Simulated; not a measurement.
# The alpha-Ga2Se3 ferroelectric layer monolayer under a gate

Aim: charge, voltage and capacitance of the alpha-Ga2Se3 ferroelectric layer monolayer in a field-effect set-up.

Calculated with an electronic-structure code; plane-wave DFT, LDA, built-in PAW.

### 1. The starting structure

The cell holds 5 atoms: 3 Se and 2 Ga. Cell: a = 3.840 Å, b = 3.840 Å, c = 44.170 Å, α = 90.0°, β = 90.0°, γ = 120.0°. Vacuum lies along c.

### 2. Relaxing the slab

The starting cell is a guess, so the in-plane lattice and the atoms are relaxed first, with the slab cut off from its images along the normal.

input.yaml reads:

```yaml
crystal:
  lattice:
    - [3.84, 0.0, 0.0]
    - [-1.92, 3.3255375505, 0.0]
    - [0.0, 0.0, 44.1701484463]
  atoms:
    - { symbol: Se, position: [0.0, 0.0, 0.425626824] }
    - { symbol: Ga, position: [0.3333333333, 0.6666666667, 0.4536891258] }
    - { symbol: Se, position: [0.3333333333, 0.6666666667, 0.5084772595] }
    - { symbol: Ga, position: [0.6666666667, 0.3333333333, 0.5460735201] }
    - { symbol: Se, position: [0.0, 0.0, 0.574373176] }
  periodic: [true, true, false]
kpoints:
  mp_grid: { grid: [12, 12, 1] }
hamiltonian:
  xc: lda
scf:
  occupations: { method: fermi_dirac, width: 0.05 }
  convergence: { dr2_threshold: 1.0e-09 }
relax:
  f_tol: 0.004
  max_steps: 90
  cell: {}
output:
  write_potential: true
  write_density: true
  volumetric_format: npy
```

Launch:

```
$ dft run input.yaml --threads 4 --pin off --max-ram 12288MiB --backend cpu --events-out ev --progress --plain --runs-dir out
```

Numbers of over 12 decimals in the logs are rounded to 6 here.

Output:

```text
Warning: relax.cell: scf.convergence.dr2_threshold = 1e-9 eV is looser than the 1.82103044212e-10 eV advised for a relaxation that steers and ends on the stress (1e-10 eV for each atom of the cell: 5, times the square of relax.cell.stress_2d_tol = 0.05 N/m over 16.6 Å (the atoms' height at the walk's start and 5 Å past either face), 3.017e-2 GPa, over a crystal's default 0.05). What an SCF threshold leaves in a stress goes as its square root, and in the free energy as the threshold itself, and one threshold admits the most on a small cell: [figures from the program's tests cut] Set scf.convergence.dr2_threshold to 1.82103044212e-10 eV or tighter. [rest of the remark cut]
Engine: dft, aarch64-unknown-linux-gnu
Pseudopotentials: kind: paw
Pseudopotential: Se, paw, valence charge 16, recommended cutoff 420 eV (normal), Se.paw
Pseudopotential: Ga, paw, valence charge 13, recommended cutoff 420 eV (normal), Ga.paw
Functional definition: SPW92
  exchange = slater_x
  correlation = pw_c
Crystal: 5 atoms, lattice volume = 564.056 Å³
Basis set: ecut = 420 eV, 10983 PW (Γ)
Bands: 45, of which v1, the nominal top of the filled ones, is band 37 counted from 1 (36 counted from 0)
Symmetry: 6 space group operations
Space group: P3m1 (ITA 156), of the structure as read, at distance tolerance 8.3e-5 Å
k-points: 19 of 144 (time reversal used)
Non-local potential: Se, projectors of the file, l = 0: 2, l = 1: 2, l = 2: 3, l = 3: 1
Non-local potential: Ga, projectors of the file, l = 0: 2, l = 1: 2, l = 2: 3, l = 3: 1
PAW form: soft (Blöchl's): semilocal exchange-correlation on the pseudo side does not see the compensation charge
PAW frozen core: Se, regenerated for the run's functional, and the local potential with it (the file was generated under x = pbe(κ = 0.804, μ = 0.219515), c = pbe(β = 0.066725))
PAW frozen core: Ga, regenerated for the run's functional, and the local potential with it (the file was generated under x = pbe(κ = 0.804, μ = 0.219515), c = pbe(β = 0.066725))
PAW one-centre angular grid: Se, 590 points (default); XC on 64 Gauss nodes
PAW one-centre angular grid: Ga, 590 points (default); XC on 64 Gauss nodes
Initial density: superposition of atomic densities (neutral atoms: chi_scale 0, normalization atom), corrected by the library's trained network
Initial wavefunctions: pseudopotential atomic-orbital guess
Functional: x = slater, c = lda
SCF iter   1: F=—  HF=-23565.776521 eV  |F-HF|=—  |Δ(HF+E_count)|=         —  Δρ=2.61e-3  dr2=1.96e-1  ethr=1.77e-3  ⟨swp⟩=11.7  Hψ=4175  notcnv=0  defer=21
preconditioner: auto → Resta (q_TF=auto, 1.945 Å⁻¹)  ε∞=1.5  [insulator: Δε(μ)=0.945 eV  Ē_g=14.071 eV  σ=0.050 eV  W_gap=1.00  n_scr=68 (ndim 8)  ℏωp=10.4 eV  f_vac=0.770  D(μ)=0.00/eV (n_scr^D=0)  ε∞_Penn≈1.5  vacuum switching on, ρ_ref=1.4e-2 e/Å³]
SCF iter   2: F=—  HF=-23565.870251 eV  |F-HF|=—  |Δ(HF+E_count)|=   9.37e-2  Δρ=3.86e-3  dr2=1.68e0  ethr=2.65e-4  ⟨swp⟩=4.6  Hψ=1781  notcnv=0  defer=46  recentre
preconditioner: auto → LDOS  [insulator: Δε(μ)=0.217 eV  Ē_g=13.858 eV  σ=0.050 eV  W_gap=0.66  n_scr=68 (ndim 8)  ℏωp=10.4 eV  f_vac=0.770  D(μ)=0.15/eV (n_scr^D=2)  ε∞_Penn≈1.6  β→1.0]
SCF iter   3: F=—  HF=-23565.754466 eV  |F-HF|=—  |Δ(HF+E_count)|=   1.16e-1  Δρ=1.76e-3  dr2=5.70e-2  ethr=2.65e-4  ⟨swp⟩=4.2  Hψ=1453  notcnv=0  defer=43
SCF iter   4: F=—  HF=-23565.751507 eV  |F-HF|=—  |Δ(HF+E_count)|=   2.96e-3  Δρ=6.89e-4  dr2=1.58e-2  ethr=7.70e-5  ⟨swp⟩=3.2  Hψ=1395  notcnv=0  defer=42
SCF iter   5: F=—  HF=-23565.748761 eV  |F-HF|=—  |Δ(HF+E_count)|=   2.75e-3  Δρ=2.48e-4  dr2=3.20e-4  ethr=2.13e-5  ⟨swp⟩=2.6  Hψ=1150  notcnv=0  defer=42
SCF iter   6: F=—  HF=-23565.748583 eV  |F-HF|=—  |Δ(HF+E_count)|=   1.78e-4  Δρ=9.74e-5  dr2=9.77e-5  ethr=4.32e-7  ⟨swp⟩=3.0  Hψ=1768  notcnv=0  defer=42
SCF iter   7: F=—  HF=-23565.748577 eV  |F-HF|=—  |Δ(HF+E_count)|=   6.25e-6  Δρ=2.69e-5  dr2=9.02e-6  ethr=1.32e-7  ⟨swp⟩=2.6  Hψ=1507  notcnv=0  defer=42
SCF iter   8: F=—  HF=-23565.748577 eV  |F-HF|=—  |Δ(HF+E_count)|=   9.26e-8  Δρ=1.76e-5  dr2=1.82e-6  ethr=1.22e-8  ⟨swp⟩=3.6  Hψ=1818  notcnv=0  defer=42
SCF iter   9: F=—  HF=-23565.748559 eV  |F-HF|=—  |Δ(HF+E_count)|=   1.84e-5  Δρ=5.29e-6  dr2=1.17e-7  ethr=2.45e-9  ⟨swp⟩=2.3  Hψ=1331  notcnv=0  defer=42
SCF iter  10: F=—  HF=-23565.748559 eV  |F-HF|=—  |Δ(HF+E_count)|=   1.35e-7  Δρ=2.38e-6  dr2=1.63e-8  ethr=1.58e-10  ⟨swp⟩=3.0  Hψ=1358  notcnv=0  defer=42
SCF iter  11: F=-23565.748559 eV  HF=-23565.748559 eV  |F-HF|=1.24e-10  |Δ(HF+E_count)|=   1.68e-8  Δρ=3.54e-7  dr2=4.25e-10  ethr=1.35e-12  ⟨swp⟩=9.0  Hψ=6450  notcnv=0
SCF 1 converged in 11 iterations: F = -23565.748559 eV  dr2 = 4.25e-10
  greatest PAW one-centre occupation: 1.000 electrons in one spin orbital (limit 2), on the Se atom at site 4 (counted from 0), in its partial waves of l = 2
relax step   1: F+E_penalty+E_count = -23565.74855904 eV  Δ(F+E_penalty+E_count) = +0.000e0 eV  max|allowed force component| = 1.118e0 eV/Å  Δτ_max = 0.0000 Å  P = -5.070 N/m  Ω = 564.056 Å³  fix = [c, alpha, beta]  reactions: c -0.000 N/m  (11 SCF iters, accepted)
Crystal: 5 atoms, lattice volume = 552.253 Å³
Basis set: ecut = 420 eV, 10791 PW (Γ)
Initial density: handed on by an earlier stage of this run
Initial wavefunctions: those handed on with the density
iter 1 solved again at ethr=2.15e-4 eV; its pass at ethr=3.10e-3 eV (dr2=1.59e-1 eV) is discarded
SCF iter   1: F=—  HF=-23566.016027 eV  |F-HF|=—  |Δ(HF+E_count)|=         —  Δρ=4.59e-3  dr2=1.59e-1  ethr=2.15e-4  ⟨swp⟩=3.8  Hψ=4812  notcnv=0
preconditioner: auto → Resta (q_TF=auto, 1.952 Å⁻¹)  ε∞=1.5  [insulator: Δε(μ)=0.947 eV  Ē_g=14.382 eV  σ=0.050 eV  W_gap=1.00  n_scr=56 (ndim 8)  ℏωp=10.5 eV  f_vac=0.777  D(μ)=0.00/eV (n_scr^D=0)  ε∞_Penn≈1.5  vacuum switching on, ρ_ref=1.5e-2 e/Å³]
SCF iter   2: F=—  HF=-23566.073726 eV  |F-HF|=—  |Δ(HF+E_count)|=   5.77e-2  Δρ=3.45e-3  dr2=1.08e0  ethr=2.15e-4  ⟨swp⟩=5.2  Hψ=2425  notcnv=0  defer=50  recentre
preconditioner: auto → LDOS  [insulator: Δε(μ)=0.242 eV  Ē_g=14.149 eV  σ=0.050 eV  W_gap=0.73  n_scr=56 (ndim 8)  ℏωp=10.5 eV  f_vac=0.777  D(μ)=0.12/eV (n_scr^D=2)  ε∞_Penn≈1.5  β→1.0]
SCF iter   3: F=—  HF=-23566.002396 eV  |F-HF|=—  |Δ(HF+E_count)|=   7.13e-2  Δρ=3.29e-3  dr2=7.57e-2  ethr=2.15e-4  ⟨swp⟩=5.3  Hψ=1729  notcnv=0  defer=52
SCF iter   4: F=—  HF=-23565.994003 eV  |F-HF|=—  |Δ(HF+E_count)|=   8.39e-3  Δρ=1.29e-3  dr2=1.15e-2  ethr=1.02e-4  ⟨swp⟩=3.0  Hψ=1196  notcnv=0  defer=55
[...]
SCF iter   8: F=—  HF=-23566.031719 eV  |F-HF|=—  |Δ(HF+E_count)|=   1.11e-7  Δρ=2.39e-6  dr2=3.05e-8  ethr=4.78e-10  ⟨swp⟩=2.8  Hψ=1553  notcnv=0  defer=3
SCF iter   9: F=—  HF=-23566.031719 eV  |F-HF|=—  |Δ(HF+E_count)|=   6.50e-9  Δρ=1.03e-6  dr2=5.76e-9  ethr=4.12e-11  ⟨swp⟩=3.0  Hψ=1736  notcnv=0  defer=3
SCF iter  10: F=-23566.031719 eV  HF=-23566.031719 eV  |F-HF|=2.40e-10  |Δ(HF+E_count)|=  5.93e-10  Δρ=3.06e-7  dr2=3.47e-10  ethr=1.35e-12  ⟨swp⟩=8.3  Hψ=6638  notcnv=0
SCF 3 converged in 10 iterations: F = -23566.031719 eV  dr2 = 3.47e-10
relax step   3: F+E_penalty+E_count = -23566.03171922 eV  Δ(F+E_penalty+E_count) = -3.972e-2 eV  max|allowed force component| = 2.371e-1 eV/Å  Δτ_max = 0.0317 Å  P = -0.179 N/m  Ω = 535.817 Å³  energy of the carried Pulay correction = +1.122e-3 eV  fix = [c, alpha, beta]  reactions: c -0.000 N/m  (10 SCF iters, accepted)
[...]
relax step   4: F+E_penalty+E_count = -23566.03551392 eV  Δ(F+E_penalty+E_count) = -3.795e-3 eV  max|allowed force component| = 2.782e-2 eV/Å  Δτ_max = 0.0215 Å  P = +0.049 N/m  Ω = 532.583 Å³  energy of the carried Pulay correction = +1.255e-3 eV  fix = [c, alpha, beta]  reactions: c +0.000 N/m  (9 SCF iters, accepted)
[...]
relax step   5: F+E_penalty+E_count = -23566.03563663 eV  Δ(F+E_penalty+E_count) = -1.227e-4 eV  max|allowed force component| = 9.847e-3 eV/Å  Δτ_max = 0.0064 Å  P = -0.008 N/m  Ω = 532.646 Å³  energy of the carried Pulay correction = +1.252e-3 eV  fix = [c, alpha, beta]  reactions: c -0.000 N/m  (8 SCF iters, accepted)
[...]
relax step   6: F+E_penalty+E_count = -23566.03564823 eV  Δ(F+E_penalty+E_count) = -1.160e-5 eV  max|allowed force component| = 4.237e-4 eV/Å  Δτ_max = 0.0017 Å  P = -0.001 N/m  Ω = 532.717 Å³  energy of the carried Pulay correction = +1.249e-3 eV  fix = [c, alpha, beta]  reactions: c -0.000 N/m  (7 SCF iters, accepted)
Initial wavefunctions: pseudopotential atomic-orbital guess (no wavefunctions were taken with the density)
iter 1 solved again at ethr=3.80e-7 eV; its pass at ethr=3.10e-3 eV (dr2=2.81e-4 eV) is discarded
SCF iter   1: F=—  HF=-23566.034338 eV  |F-HF|=—  |Δ(HF+E_count)|=         —  Δρ=2.75e-5  dr2=9.15e-7  ethr=3.80e-7  ⟨swp⟩=5.0  Hψ=7737  notcnv=0
preconditioner: auto → Resta (q_TF=auto, 1.963 Å⁻¹)  ε∞=1.5  [insulator: Δε(μ)=1.009 eV  Ē_g=14.439 eV  σ=0.050 eV  W_gap=1.00  n_scr=44 (ndim 8)  ℏωp=10.7 eV  f_vac=0.775  D(μ)=0.00/eV (n_scr^D=0)  ε∞_Penn≈1.5  vacuum switching on, ρ_ref=1.5e-2 e/Å³]
SCF iter   2: F=—  HF=-23566.034319 eV  |F-HF|=—  |Δ(HF+E_count)|=   1.90e-5  Δρ=1.89e-5  dr2=6.82e-7  ethr=1.24e-9  ⟨swp⟩=3.5  Hψ=2101  notcnv=0
SCF iter   3: F=—  HF=-23566.034319 eV  |F-HF|=—  |Δ(HF+E_count)|=   1.21e-7  Δρ=4.45e-6  dr2=6.75e-7  ethr=9.21e-10  ⟨swp⟩=2.0  Hψ=1273  notcnv=0
SCF iter   4: F=—  HF=-23566.034319 eV  |F-HF|=—  |Δ(HF+E_count)|=   1.33e-7  Δρ=4.97e-6  dr2=2.58e-6  ethr=9.12e-10  ⟨swp⟩=3.3  Hψ=1343  notcnv=0  recentre
SCF iter   5: F=—  HF=-23566.034319 eV  |F-HF|=—  |Δ(HF+E_count)|=   2.07e-7  Δρ=2.03e-6  dr2=1.10e-7  ethr=9.12e-10  ⟨swp⟩=2.0  Hψ=953  notcnv=0
SCF iter   6: F=—  HF=-23566.034319 eV  |F-HF|=—  |Δ(HF+E_count)|=   1.12e-8  Δρ=5.76e-7  dr2=6.62e-9  ethr=1.49e-10  ⟨swp⟩=1.5  Hψ=991  notcnv=0
SCF iter   7: F=-23566.034319 eV  HF=-23566.034319 eV  |F-HF|=6.69e-10  |Δ(HF+E_count)|=  9.46e-11  Δρ=1.83e-7  dr2=1.90e-10  ethr=1.35e-12  ⟨swp⟩=12.3  Hψ=7126  notcnv=0
SCF 7 converged in 7 iterations: F = -23566.034319 eV  dr2 = 1.90e-10
relax step   7: F+E_penalty+E_count = -23566.03431874 eV  Δ(F+E_penalty+E_count) = +1.329e-3 eV  max|allowed force component| = 3.063e-4 eV/Å  Δτ_max = 0.0000 Å  P = -0.000 N/m  Ω = 532.717 Å³  fix = [c, alpha, beta]  reactions: c -0.000 N/m  stress off target by 1.00e-4 N/m on what of the cell is left free  SCF on the basis re-selected at this cell (its energy is not comparable with the rows above)  (7 SCF iters)
basis re-selected at this cell: Δ(F+E_penalty+E_count) = +1.329e-3 eV, ΔP = +0.001 N/m vs the last step (what re-selecting the basis moved, of the pressure what is left beyond the Pulay correction that the steps carried, after the strain that the cell walked since its last selection, with what the two solves' SCF thresholds leave and, on support functions, any second-order correction that the steps lacked; it is no measure of the basis error at this ecutwfc). The dense FFT grid was sized anew with the basis: this SCF ran on 25×25×300 points, the steps before it on 27×27×300, so part of this shift can come from that change (see relax.cell in the input reference). [rest of the remark cut]
WARN: The output density's exchange-correlation potential varies sharply where the density is thin. Do not read a vacuum level from v_tot or v_xc, or from such a field of the output density. On a cell that repeats whose density bears no net charge and no dipole along the vacuum's axis use v_es (v_loc + v_h of the components); under efield.dipole_correction with no amplitude use v_es + v_field, which holds any externa [...]
SCF converged after 7 iterations
Free energy (F): -23566.034319 eV
Harris-Foulkes:  -23566.034319 eV  (|F-HF|=6.69e-10)
Internal energy: -23566.034316 eV  (E = F + TS)
E sigma→0 (E₀):  -23566.034317 eV
Entropy (-TS):   -0.000003 eV (-0.001 meV/atom)
Fermi energy:    -5.019256 eV
--- Per-component energies (eV) ---
  E_band       = -2270.139097
  E_kinetic    = 591.596385
  E_local      = -351449.078228  (includes V_loc(G=0)·N_el)
  E_nonlocal   = -911.033781
  E_hartree    = 175052.475402
  E_xc         = -448.398795
  E_vxc        = -412.803930  (∫ρ·V_xc dr)
  E_paw        = -9310.242359  (= ΣΔE_a)
  E_vpaw       = -193.765055  (= ΣTr[D̂ρ^β])
  E_aug_tail   = -0.002053  (compensation charges beyond the density's cutoff)
  E_ewald      = 162898.540066
  E_core_change = 10.109047  (= ΣΔE_core)
  E_smearing   = -0.000003  (= −TS)
  E_closure    = 0.000000  (closes the sum)
  Σ components = -23566.034319   (vs F -23566.034319, Δ=0.00e0)
--- Forces (eV/Å), atoms counted from 1 ---
  atom   1  Se     0.00000000    -0.00000000     0.00004240
  atom   2  Ga     0.00000000     0.00000000     0.00023934
  atom   3  Se    -0.00000000     0.00000000     0.00051880
  atom   4  Ga     0.00000000    -0.00000000     0.00026152
  atom   5  Se     0.00000000     0.00000000     0.00000023
  max |Σ_I F_I| component: 1.06e-3 eV/Å
--- 2D stress c σ (N/m, compression-positive) ---
       -0.000100      -0.000000      -0.000000
       -0.000000      -0.000100       0.000000
       -0.000000       0.000000      -0.000000
  P = ½ c Tr σ = -0.0001 N/m
--- Band table (eV; the first three rows and the last of 19) ---
  k-point 0: bands = [... 33 lower, -5.9392, -5.9392, -5.7777, -5.7777, -4.5513, -3.4868, -1.9509, -1.1447, ... 4 higher]
  k-point 1: bands = [... 33 lower, -6.6264, -6.2684, -6.0296, -5.6089, -4.0583, -3.0453, -1.6525, -1.4416, ... 4 higher]
  k-point 2: bands = [... 33 lower, -6.9920, -6.7343, -6.5779, -5.5602, -3.5430, -2.8145, -1.9113, -1.0263, ... 4 higher]
  k-point 18: bands = [... 33 lower, -8.6455, -8.1936, -7.7457, -6.1670, -3.7142, -3.0536, -1.4730, -0.5846, ... 4 higher]
  the weakly bound empty levels are not read free of the cell's end (no_gap_told)
--- Relaxed structure (6 steps of the walk, 6 accepted, 1 SCFs on fresh bases) ---
  F+E_penalty+E_count = -23566.03431874 eV   max|allowed force component| = 3.063e-4 eV/Å   (the final SCF, on the basis selected at the relaxed cell)
  cell:  # Å, volume = 532.7168 Å³
    - [3.731801, 0, 0]
    - [-1.865900, 3.231834, 0]
    - [0, 0, 44.1701484463]
  atoms:
    - { symbol: Se, position: [-8.453807003139617e-18, -3.330669073907782e-17, 0.429932] }
    - { symbol: Ga, position: [0.333333, 0.666667, 0.455601] }
    - { symbol: Se, position: [0.333333, 0.666667, 0.507977] }
    - { symbol: Ga, position: [0.666667, 0.333333, 0.543397] }
    - { symbol: Se, position: [-1.9287318311677167e-17, -3.330669073907782e-17, 0.571332] }
```

Wall time 88 s (4 threads of Arm Neoverse V1, shared host); peak memory 1 GiB.

Relaxation path:

```csv
step,energy less that of the first step (eV),largest force component (eV/Å),volume (Å³)
1,0.0000,1.1179,564.06
2,-0.2434,0.4465,552.25
3,-0.2832,0.2371,535.82
4,-0.2870,0.0278,532.58
5,-0.2871,0.0098,532.65
6,-0.2871,0.0004,532.72
7*,-0.2858,0.0003,532.72
```

Relaxation steps marked * repeat the geometry before them on a plane-wave basis chosen anew for their cell, so energy and pressure can jump there.

Forces are held to the 6 operations that the run works with; a distortion that breaks them can't arise in this run.

```csv
cell as run,before,after,change
a (Å),3.840,3.732,-2.8 %
b (Å),3.840,3.732,-2.8 %
```

The atoms that moved most (Å, along periodic axes as changes of fractional coordinates times the final cell, across vacuum about the mean position):

```csv
atom,dx,dy,dz,length
Se1,0.000,0.000,0.190,0.190
Se5,0.000,0.000,-0.134,0.134
Ga4,0.000,0.000,-0.118,0.118
Ga2,0.000,0.000,0.084,0.084
Se3,0.000,0.000,-0.022,0.022
```

The relaxed structure:

```xyz
5
Lattice="3.7318 0.0000 0.0000 -1.8659 3.2318 0.0000 0.0000 0.0000 44.1701" Properties=species:S:1:pos:R:3
Se    0.0000    0.0000   18.9902
Ga    0.0000    2.1546   20.1240
Se    0.0000    2.1546   22.4374
Ga    1.8659    1.0773   24.0019
Se    0.0000    0.0000   25.2358
```

The lattice constant a goes from 3.840 to 3.732 Å.

[end of part 1 of 3]

[Logs are printed without paths, hosts, clocks, repeated set-up lines and the standing remarks that a program may print on its own settings, such as how far it seeks lower states.]

[Hosts, paths, dates, database ids (printed as entryN), source tags and the programs' standing remarks are cut or masked in the printed files.]

[Maps of the electrostatic potential energy from the program leave out the sawtooth potential of an applied field or a dipole correction, so their vacuum need not be flat; planar profiles and work functions include it.]
